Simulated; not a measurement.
# What other settings do to the phonons of TiTe2 (model cell, started as rutile)

Which inputs matter for the phonons of TiTe2 (model cell, started as rutile), and which break the run?

Main program and level: unnamed code; DFT PBEsol, scalar-relativistic, plane waves, PAW.

The structure was built from a prototype and need not be the compound's stable phase.

## Step 1: The starting structure

Symmetry: P4_2/mnm, No. 136, tetragonal system. Conventional cell: a = 6.690 Å, b = 6.690 Å, c = 3.637 Å, α = 90.00°, β = 90.00°, γ = 90.00°. Nearest to Ti lie 6 Te at 2.67 to 2.78 Å. Te has 3 Ti at 2.67 to 2.78 Å nearest. Farther neighbours and most contacts between anions are not listed.

## Step 2: Zone-centre response

The cell comes from relaxations at this level that are not shown. The zone centre comes first: it holds the modes that light can see, as far as symmetry allows. No field response is asked, since the mesh shows no gap.

The input, input.yaml:

```yaml
crystal:
  lattice:
    - [6.6897527921, 0.0, 0.0]
    - [0.0, 6.6897527921, 0.0]
    - [0.0, 0.0, 3.6367582131]
  atoms:
    - { symbol: Ti, position: [0.0, 0.0, 0.0] }
    - { symbol: Ti, position: [0.5, 0.5, 0.5] }
    - { symbol: Te, position: [0.2934602054, 0.2934602054, 0.0] }
    - { symbol: Te, position: [0.7065397946, 0.7065397946, 0.0] }
    - { symbol: Te, position: [0.7934602054, 0.2065397946, 0.5] }
    - { symbol: Te, position: [0.2065397946, 0.7934602054, 0.5] }
kpoints:
  mp_grid: { grid: [6, 6, 8] }
hamiltonian:
  xc: pbesol
scf:
  occupations: { method: methfessel_paxton, width: 0.15 }
output:
  eigenvalues: true
phonons:
  method: dfpt
```

Run with:

```console
> dft run input.yaml --threads 8 --pin off --max-ram 14336MiB --backend cpu --events-out ev --progress --plain --runs-dir out
```

Numbers of over 12 decimals in the logs are rounded to 6 here.

The program printed:

```text
zone centre: on kpoints.mp_grid the ground state, and the responses unless they are solved on pairs of k-points, stand on 100 of the mesh's 288 k-points, reduced under 2 symmetry operations, with k and −k counted as one. Each operation leaves every solved displacement unchanged or reverses it
Engine: dft, aarch64-unknown-linux-gnu
Pseudopotentials: kind: paw
Pseudopotential: Ti, paw, valence charge 12, recommended cutoff 420 eV (normal), Ti.paw
Pseudopotential: Te, paw, valence charge 16, recommended cutoff 420 eV (normal), Te.paw
Functional definition: PBEsol
  exchange = pbesol_x
  correlation = pbesol_c
Crystal: 6 atoms, lattice volume = 162.755 Å³
Basis set: ecut = 420 eV, 3141 PW (Γ), exchange–correlation on 96×96×60 points (8 copies of the dense FFT grid, shifted against one another)
Bands: 53, of which v1, the nominal top of the filled ones, is band 44 counted from 1 (43 counted from 0)
Symmetry: 16 space group operations
k-points: 100 of 288 (irreducible under 2 space group operations, time reversal used)
Non-local potential: Ti, projectors of the file, l = 0: 3, l = 1: 2, l = 2: 3, l = 3: 1
Non-local potential: Te, projectors of the file, l = 0: 2, l = 1: 2, l = 2: 2, l = 3: 2
PAW form: soft (Blöchl's): semilocal exchange-correlation on the pseudo side does not see the compensation charge
PAW frozen core: Ti, regenerated for the run's functional, and the local potential with it (the file was generated under x = pbe(κ = 0.804, μ = 0.219515), c = pbe(β = 0.066725))
PAW frozen core: Te, regenerated for the run's functional, and the local potential with it (the file was generated under x = pbe(κ = 0.804, μ = 0.219515), c = pbe(β = 0.066725))
PAW one-centre angular grid: Ti, 590 points (default); XC on 64 Gauss nodes
PAW one-centre angular grid: Te, 590 points (default); XC on 64 Gauss nodes
Initial density: superposition of atomic densities (neutral atoms: chi_scale 0, normalization atom), corrected by the library's trained network
Initial wavefunctions: pseudopotential atomic-orbital guess
Functional: x = pbesol(κ = 0.804, μ = 0.123457), c = pbesol(β = 0.046)
SCF iter   1: F=—  HF=-32557.406398 eV  |F-HF|=—  |Δ(HF+E_count)|=         —  Δρ=3.41e-3  dr2=2.39e-2  ethr=1.77e-3  ⟨swp⟩=7.6  Hψ=20427  notcnv=0
preconditioner: auto → LDOS  [metal: Δε(μ)=0.003 eV  Ē_g=6.304 eV  σ=0.150 eV  W_gap=0.02  n_scr=38 (ndim 8)  ℏωp=16.5 eV  f_vac=0.039  D(μ)=2.88/eV (n_scr^D=10)  β→1.0]
SCF iter   2: F=—  HF=-32557.399536 eV  |F-HF|=—  |Δ(HF+E_count)|=   6.86e-3  S|Δr|=    0.00e0  Δρ=1.99e-3  dr2=1.27e-2  ethr=2.72e-5  ⟨swp⟩=2.0  Hψ=11243  notcnv=0  defer=144
SCF iter   3: F=—  HF=-32557.395961 eV  |F-HF|=—  |Δ(HF+E_count)|=   3.58e-3  S|Δr|=    0.00e0  Δρ=6.57e-4  dr2=1.42e-3  ethr=1.45e-5  ⟨swp⟩=2.0  Hψ=9351  notcnv=0  defer=144
SCF iter   4: F=—  HF=-32557.395783 eV  |F-HF|=—  |Δ(HF+E_count)|=   1.77e-4  S|Δr|=    0.00e0  Δρ=1.85e-4  dr2=5.44e-5  ethr=1.62e-6  ⟨swp⟩=2.3  Hψ=6967  notcnv=0  defer=144
SCF iter   5: F=—  HF=-32557.395775 eV  |F-HF|=—  |Δ(HF+E_count)|=   8.72e-6  S|Δr|=    0.00e0  Δρ=4.25e-5  dr2=2.24e-6  ethr=6.18e-8  ⟨swp⟩=2.1  Hψ=9214  notcnv=0  defer=144
SCF iter   6: F=—  HF=-32557.395774 eV  |F-HF|=—  |Δ(HF+E_count)|=   1.01e-6  S|Δr|=    0.00e0  Δρ=9.61e-6  dr2=1.11e-7  ethr=2.55e-9  ⟨swp⟩=2.0  Hψ=9378  notcnv=0  defer=144
SCF iter   7: F=—  HF=-32557.395774 eV  |F-HF|=—  |Δ(HF+E_count)|=   5.73e-8  S|Δr|=    0.00e0  Δρ=3.38e-6  dr2=2.76e-8  ethr=1.27e-10  ⟨swp⟩=2.0  Hψ=9390  notcnv=0  defer=144
SCF iter   8: F=—  HF=-32557.395774 eV  |F-HF|=—  |Δ(HF+E_count)|=   5.22e-9  S|Δr|=    0.00e0  Δρ=6.89e-7  dr2=9.48e-10  ethr=3.14e-11  ⟨swp⟩=2.0  Hψ=8931  notcnv=0  defer=144
SCF iter   9: F=—  HF=-32557.395774 eV  |F-HF|=—  |Δ(HF+E_count)|=  1.09e-11  S|Δr|=    0.00e0  Δρ=1.23e-7  dr2=1.78e-11  ethr=1.08e-12  ⟨swp⟩=2.1  Hψ=7066  notcnv=0  defer=144
SCF iter  10: F=-32557.395774 eV  HF=-32557.395774 eV  |F-HF|=3.27e-11  |Δ(HF+E_count)|=  1.46e-11  S|Δr|=    0.00e0  Δρ=1.26e-8  dr2=1.98e-13  ethr=1.00e-12  ⟨swp⟩=11.5  Hψ=24340  notcnv=0
SCF 1 converged in 10 iterations: F = -32557.395774 eV  dr2 = 1.98e-13
  greatest PAW one-centre occupation: 0.999 electrons in one spin orbital (limit 2), on the Ti atom at site 1 (counted from 0), in its partial waves of l = 0
DFPT response loops at Γ: preconditioner auto → Kerker (q_TF=auto, 2.463 Å⁻¹) (partly filled bands, converged f_vac=0.037); β = 1.00, the filter's whole step (`scf.mixing.beta` (0.50) is not read by the response loops under this deck's `scf.mixing.preconditioner`; to damp them name `kerker` or `kerker_dos`, under which they read `scf.mixing.beta`, and type it under 1.00, their step now; both keys bind the ground state too); Broyden in place of MSR1
SCF converged after 10 iterations
Stability not checked: this state was not tested for a lower state beside it, because cold or Methfessel-Paxton smearing, or corrected tetrahedra, fill the levels in a way that the test cannot read (fill_not_monotonic; see scf.lower_state_search)
Free energy (F): -32557.395774 eV
Harris-Foulkes:  -32557.395774 eV  (|F-HF|=3.27e-11)
Internal energy: -32557.393738 eV  (E = F + TS)
E sigma→0 (E₀):  -32557.395265 eV
Entropy (-TS):   -0.002036 eV (-0.339 meV/atom)
Fermi energy:    9.992249 eV
--- Per-component energies (eV) ---
  E_band       = -1368.812028
  E_kinetic    = 1271.611675
  E_local      = -7121.645273  (includes V_loc(G=0)·N_el)
  E_nonlocal   = -1210.640786
  E_hartree    = 4109.872804
  E_xc         = -688.750286
  E_vxc        = -662.344495  (∫ρ·V_xc dr)
  E_paw        = -20386.181229  (= ΣΔE_a)
  E_vpaw       = -1865.538247  (= ΣTr[D̂ρ^β])
  E_aug_tail   = -0.000532  (compensation charges beyond the density's cutoff)
  E_ewald      = -8533.438142
  E_core_change = 1.778029  (= ΣΔE_core)
  E_smearing   = -0.002036  (= −TS)
  E_closure    = -0.000000  (closes the sum)
  Σ components = -32557.395774   (vs F -32557.395774, Δ=0.00e0)
--- Band table (eV; the first three rows and the last of 100) ---
  k-point 0: bands = [... 40 lower, 9.5431, 9.7199, 9.7450, 10.3157, 10.3157, 10.5934, 10.5934, 11.2681, ... 5 higher]
  k-point 1: bands = [... 40 lower, 9.3624, 9.7439, 9.7439, 9.8408, 10.1612, 10.8219, 11.0014, 11.0014, ... 5 higher]
  k-point 2: bands = [... 40 lower, 8.0053, 8.9072, 8.9072, 10.1084, 10.2365, 10.5680, 10.8459, 11.2943, ... 5 higher]
  k-point 99: bands = [... 40 lower, 8.8251, 8.8251, 9.1512, 9.1512, 10.6945, 10.6945, 10.7879, 10.7879, ... 5 higher]
--- Phonons (Γ-DFPT): 4 representative perturbations + reference, on 100 of 288 k-points (Σ response iterations 13) ---
  k mesh reduced under 2 symmetry operations, with k and −k counted as one. Each operation leaves every solved displacement unchanged or reverses it
  ASR residual: 5.650e-5 → 0.000e0 eV/Å²; symmetrization residual: 1.367e-5 eV/Å²
  ASR residual per site (eV/Å²): 2.60e-5 2.60e-5 5.65e-5 5.65e-5 5.65e-5 5.65e-5
  Γ frequencies (cm⁻¹): 0.00 0.00 0.00 20.46 78.54 78.54 80.11 84.61 106.56 106.56 141.14 143.00 152.24 172.17 198.58 198.58 292.93 292.93
  non-analytic LO–TO correction: not included (Born effective charges unavailable; polar crystals: no LO–TO splitting at Γ)
```

The job ended after 80 s (8 threads of Arm Neoverse V1, shared host; peak memory 3.1 GiB).

This step gave:

```
volume per atom                                         : 27.13 Å³
gap on the k-mesh                                       : 0 eV
sum-rule residual before enforcement                    : 5.65e-5 eV/Å²
point group                                             : 4/mmm
highest optical mode at the zone centre (no LO-TO term) : 292.9 cm⁻¹
lowest optical zone-centre mode                         : 20.46 cm⁻¹
```

Patterns of degenerate modes are one choice out of their space. Modes at Γ, with each element's share of the kinetic energy:

```csv
mode,frequency (cm⁻¹),symmetry,Ti %,Te %
1,0.0,acoustic,16,84
2,0.0,acoustic,16,84
3,0.0,acoustic,16,84
4,20.5,B1g,0,100
5,78.5,Eu,13,87
6,78.5,Eu,13,87
7,80.1,B1u,4,96
8,84.6,A2g,0,100
9,106.6,Eg,0,100
10,106.6,Eg,0,100
11,141.1,A2u,84,16
12,143.0,B1u,96,4
13,152.2,A1g,0,100
14,172.2,B2g,0,100
15,198.6,Eu,82,18
16,198.6,Eu,82,18
17,292.9,Eu,89,11
18,292.9,Eu,89,11
```

Displacements in mode 4 (20.5 cm⁻¹), the largest set to 1:
```
Ti1  0.00  0.00  0.00
Ti2  0.00  0.00  0.00
Te3  1.00 -1.00  0.00
Te4 -1.00  1.00  0.00
Te5  1.00  1.00  0.00
Te6 -1.00 -1.00  0.00
```

Displacements in mode 16 (198.6 cm⁻¹), the largest set to 1:
```
Ti1 -0.01  0.03  0.00
Ti2 -1.00  1.00  0.00
Te3 -0.02  0.01  0.00
Te4 -0.02  0.01  0.00
Te5  0.20 -0.20  0.00
Te6  0.20 -0.20  0.00
```

Before it was imposed, the acoustic sum rule was missed by 5.6e-5 eV/Å². Small misses are needed for a sound result but don't prove that mesh and cutoff are converged. The lowest optical mode is real, 20.5 cm⁻¹.

## Step 3: The dispersion

The mesh has a single point along some directions, so zone-edge points there are not solved. Linear response on a 1×1×2 q mesh gives force constants as far as a supercell of that size would.

input.yaml: that of step 2 with these lines changed.

```diff
@@ -22 +22,9 @@
   method: dfpt
+  qmesh: [1, 1, 2]
+  temperatures: { t_max: 1000, t_step: 50 }
+  qpath:
+    path:
+      - [[0.0, 0.0, 0.0], [0.0, 0.5, 0.0], [0.5, 0.5, 0.0], [0.0, 0.0, 0.0], [0.0, 0.0, 0.5], [0.0, 0.5, 0.5], [0.5, 0.5, 0.5], [0.0, 0.0, 0.5]]
+      - [[0.0, 0.5, 0.0], [0.0, 0.5, 0.5]]
+      - [[0.5, 0.5, 0.0], [0.5, 0.5, 0.5]]
+    npoints: 10
```

The program printed:

```text
[...]
Crystal: 6 atoms, lattice volume = 162.755 Å³
Basis set: ecut = 420 eV, 3141 PW (Γ), exchange–correlation on 96×96×60 points (8 copies of the dense FFT grid, shifted against one another)
Bands: 53, of which v1, the nominal top of the filled ones, is band 44 counted from 1 (43 counted from 0)
Symmetry: 16 space group operations
k-points: 50 of 288
[...]
SCF iter   1: F=—  HF=-32557.406409 eV  |F-HF|=—  |Δ(HF+E_count)|=         —  Δρ=3.41e-3  dr2=2.40e-2  ethr=1.77e-3  ⟨swp⟩=7.5  Hψ=10187  notcnv=0
[...]
SCF iter  10: F=-32557.395774 eV  HF=-32557.395774 eV  |F-HF|=3.64e-12  |Δ(HF+E_count)|=  3.64e-12  S|Δr|=    0.00e0  Δρ=1.26e-8  dr2=2.01e-13  ethr=1.00e-12  ⟨swp⟩=11.5  Hψ=12130  notcnv=0
SCF 1 converged in 10 iterations: F = -32557.395774 eV  dr2 = 2.01e-13
[...]
phonons: the bands overlap, so this run is a metal and interpolates without the dipole-dipole term. If the crystal is really an insulator or semiconductor, its LO-TO splitting is missing
NSCF: frozen V_eff on 50 k-points
[...]
DFPT response loops at q = (0, 0, 0) (fractional): preconditioner auto → Kerker (q_TF=auto, 2.463 Å⁻¹) (partly filled bands, converged f_vac=0.037); β = 1.00, the filter's whole step (`scf.mixing.beta` (0.50) is not read by the response loops under this deck's `scf.mixing.preconditioner`; to damp them name `kerker` or `kerker_dos`, under which they read `scf.mixing.beta`, and type it under 1.00, their step now; both keys bind the ground state too); Broyden in place of MSR1
[...]
SCF converged after 10 iterations
[...]
Free energy (F): -32557.395774 eV
[...]
Internal energy: -32557.393738 eV  (E = F + TS)
E sigma→0 (E₀):  -32557.395265 eV
Entropy (-TS):   -0.002036 eV (-0.339 meV/atom)
Fermi energy:    9.992249 eV
[...]
--- Band table (eV; the first three rows and the last of 50) ---
  k-point 0: bands = [... 40 lower, 9.5431, 9.7199, 9.7450, 10.3157, 10.3157, 10.5934, 10.5934, 11.2681, ... 5 higher]
  k-point 1: bands = [... 40 lower, 9.3624, 9.7439, 9.7439, 9.8408, 10.1612, 10.8219, 11.0014, 11.0014, ... 5 higher]
  k-point 2: bands = [... 40 lower, 8.0053, 8.9072, 8.9072, 10.1084, 10.2365, 10.5680, 10.8459, 11.2943, ... 5 higher]
  k-point 49: bands = [... 40 lower, 8.8251, 8.8251, 9.1512, 9.1512, 10.6945, 10.6945, 10.7879, 10.7879, ... 5 higher]
--- Phonons (Γ-DFPT): 4 representative perturbations + reference (Σ response iterations 13) ---
  ASR residual: 6.080e-5 → 0.000e0 eV/Å²; symmetrization residual: 2.083e-5 eV/Å²
  ASR residual per site (eV/Å²): 2.61e-5 2.61e-5 6.08e-5 6.08e-5 6.08e-5 6.08e-5
[...]
--- Phonons (arbitrary-q DFPT): 2 irreducible q on the 1×1×2 mesh ---
  q = [0.0000, 0.0000, 0.0000] (star 1, of the zone-centre solve; hermiticity 4.33e-6, symmetrization 8.52e-12): -0.00 -0.00 0.00 20.46 78.54 78.54 80.11 84.61 106.56 106.56 141.14 143.00 152.24 172.17 198.58 198.58 292.93 292.93
  q = [0.0000, 0.0000, -0.5000] (star 1, 4 solved perturbations in 330 linear systems a pass and spin channel, the states on 100 of 288 k-point pairs; hermiticity 2.15e-6, symmetrization 6.92e-12): 46.75 46.75 62.61 62.61 113.18 113.18 130.17 130.17 136.21 136.21 143.32 143.32 201.95 201.95 228.07 228.07 263.84 263.84
  sum rule: each row above includes the acoustic sum rule's correction from the zone centre's row sums; it moved no ω² by more than (0.39 cm⁻¹)²
  mesh force constants: q→R imaginary residual 0.00e0; ASR residual 6.080e-5 → 0.000e0 eV/Å²; symmetrization residual 7.994e-15 eV/Å²
  interpolated dispersion: 93 rows × 18 modes
  density of states and harmonic sums: on the 9×9×18 q-mesh, interpolated from the force constants of a 1×1×2 supercell (no non-analytic term)
  largest difference from the sums on the solved wave vectors: F 3.07e-1 eV, S 4.36e-4 and C_V 1.29e-4 eV/K
  zero-point energy: 0.153924 eV/cell   skipped modes (ω ≤ 0): 3   left out of the sums: 1.14e-4 of the cell's modes: C_V's classical limit lies that fraction below 3 k_B per atom; for a crystal, a wire or a layer, F and S can be off by more, and a phonons.interpolated_qmesh denser along its periods is the remedy for the sampling
```

Elapsed: 2.3 min, on 8 threads; peak memory 2.7 GiB.

This step gave:

* sum-rule residual before enforcement: 6.08e-5 eV/Å²
* lowest mode on the q mesh (acoustic modes at Γ apart): 20.46 cm⁻¹
* highest frequency at a solved wavevector (no LO-TO term at Γ): 292.9 cm⁻¹

Frequencies (cm⁻¹) solved at each irreducible wavevector; negative means imaginary. Frequencies by wavevector, by row:

```csv
q in reciprocal lattice units,star,mode 1,mode 2,mode 3,mode 4,mode 16,mode 17,mode 18
0 0 0,1,0,0,0,20.5,198.6,292.9,292.9
0 0 -0.5,1,46.8,46.8,62.6,62.6,228.1,263.8,263.8
```

Symmetry leaves 2 wavevectors to solve. The lowest mode among them, the acoustic zeros apart, lies at Γ and is real, 20.5 cm⁻¹.

## Step 4: Test: SCF threshold 1e-05 eV

The change under test: SCF threshold 1e-05 eV. Left out, the threshold of a response run is 1e-10 eV or tighter, since second derivatives need a tighter ground state than energies do; the typed value is looser. Against the base run the input also has a cap on SCF iterations.

input.yaml: that of step 3 with these lines changed.

```diff
@@ -18,2 +18,4 @@
   occupations: { method: methfessel_paxton, width: 0.15 }
+  max_iter: 50
+  convergence: { dr2_threshold: 1.0e-05 }
 output:
```

The program printed:

```text
Engine: dft, aarch64-unknown-linux-gnu
Pseudopotentials: kind: paw
Pseudopotential: Ti, paw, valence charge 12, recommended cutoff 420 eV (normal), Ti.paw
Pseudopotential: Te, paw, valence charge 16, recommended cutoff 420 eV (normal), Te.paw
Functional definition: PBEsol
  exchange = pbesol_x
  correlation = pbesol_c
Crystal: 6 atoms, lattice volume = 162.755 Å³
Basis set: ecut = 420 eV, 3141 PW (Γ), exchange–correlation on 96×96×60 points (8 copies of the dense FFT grid, shifted against one another)
Bands: 53, of which v1, the nominal top of the filled ones, is band 44 counted from 1 (43 counted from 0)
Symmetry: 16 space group operations
k-points: 50 of 288
Non-local potential: Ti, projectors of the file, l = 0: 3, l = 1: 2, l = 2: 3, l = 3: 1
Non-local potential: Te, projectors of the file, l = 0: 2, l = 1: 2, l = 2: 2, l = 3: 2
PAW form: soft (Blöchl's): semilocal exchange-correlation on the pseudo side does not see the compensation charge
PAW frozen core: Ti, regenerated for the run's functional, and the local potential with it (the file was generated under x = pbe(κ = 0.804, μ = 0.219515), c = pbe(β = 0.066725))
PAW frozen core: Te, regenerated for the run's functional, and the local potential with it (the file was generated under x = pbe(κ = 0.804, μ = 0.219515), c = pbe(β = 0.066725))
PAW one-centre angular grid: Ti, 590 points (default); XC on 64 Gauss nodes
PAW one-centre angular grid: Te, 590 points (default); XC on 64 Gauss nodes
Initial density: superposition of atomic densities (neutral atoms: chi_scale 0, normalization atom), corrected by the library's trained network
Initial wavefunctions: pseudopotential atomic-orbital guess
Functional: x = pbesol(κ = 0.804, μ = 0.123457), c = pbesol(β = 0.046)
SCF iter   1: F=—  HF=-32557.406409 eV  |F-HF|=—  |Δ(HF+E_count)|=         —  Δρ=3.41e-3  dr2=2.40e-2  ethr=1.77e-3  ⟨swp⟩=7.5  Hψ=10187  notcnv=0
preconditioner: auto → LDOS  [metal: Δε(μ)=0.003 eV  Ē_g=6.304 eV  σ=0.150 eV  W_gap=0.02  n_scr=38 (ndim 8)  ℏωp=16.5 eV  f_vac=0.039  D(μ)=2.88/eV (n_scr^D=10)  β→1.0]
SCF iter   2: F=—  HF=-32557.399540 eV  |F-HF|=—  |Δ(HF+E_count)|=   6.87e-3  S|Δr|=    0.00e0  Δρ=1.99e-3  dr2=1.28e-2  ethr=2.72e-5  ⟨swp⟩=2.0  Hψ=5619  notcnv=0  defer=73
SCF iter   3: F=—  HF=-32557.395958 eV  |F-HF|=—  |Δ(HF+E_count)|=   3.58e-3  S|Δr|=    0.00e0  Δρ=6.57e-4  dr2=1.42e-3  ethr=1.45e-5  ⟨swp⟩=2.0  Hψ=4673  notcnv=0  defer=73
SCF iter   4: F=—  HF=-32557.395780 eV  |F-HF|=—  |Δ(HF+E_count)|=   1.78e-4  S|Δr|=    0.00e0  Δρ=1.85e-4  dr2=5.43e-5  ethr=1.62e-6  ⟨swp⟩=2.3  Hψ=3483  notcnv=0  defer=73
SCF iter   5: F=-32557.395773 eV  HF=-32557.395774 eV  |F-HF|=6.55e-7  |Δ(HF+E_count)|=   6.53e-6  S|Δr|=    0.00e0  Δρ=4.26e-5  dr2=2.26e-6  ethr=1.14e-8  ⟨swp⟩=16.2  Hψ=24898  notcnv=0
SCF 1 converged in 5 iterations: F = -32557.395773 eV  dr2 = 2.26e-6
[...]
phonons: the bands overlap, so this run is a metal and interpolates without the dipole-dipole term. If the crystal is really an insulator or semiconductor, its LO-TO splitting is missing
NSCF: frozen V_eff on 50 k-points
NSCF: frozen V_eff on 100 k-points
DFPT response loops at q = (0, 0, 0) (fractional): preconditioner auto → Kerker (q_TF=auto, 2.463 Å⁻¹) (partly filled bands, converged f_vac=0.037); β = 1.00, the filter's whole step (`scf.mixing.beta` (0.50) is not read by the response loops under this deck's `scf.mixing.preconditioner`; to damp them name `kerker` or `kerker_dos`, under which they read `scf.mixing.beta`, and type it under 1.00, their step now; both keys bind the ground state too); Broyden in place of MSR1
NSCF: frozen V_eff on 200 k-points
DFPT response loops at q = (0, 0, -0.5) (fractional): mixed as the last ones told, above
```

Wall time 94 s (8 threads); peak memory 2.7 GiB.

Residual by cycle:

cycle, log10 residual and a bar from the least value:
```
        1       -1.6 ##############################
        2       -1.9 ############################
        3       -2.8 #####################
        4       -4.3 ##########
        5       -5.6
```

The run was cut off at its time limit.

After 5 cycles the residual stands at 2.3e-6.

The program's message: “Warning: RAYON”

The fault put into the input: an SCF threshold too loose for phonons.

(Part 1 of 2 ends here.)

[Logs are printed without paths, hosts, clocks, repeated set-up lines and the standing remarks that a program may print on its own settings, such as how far it seeks lower states.]

[Hosts, paths, dates, database ids (printed as entryN), source tags and the programs' standing remarks are cut or masked in the printed files.]
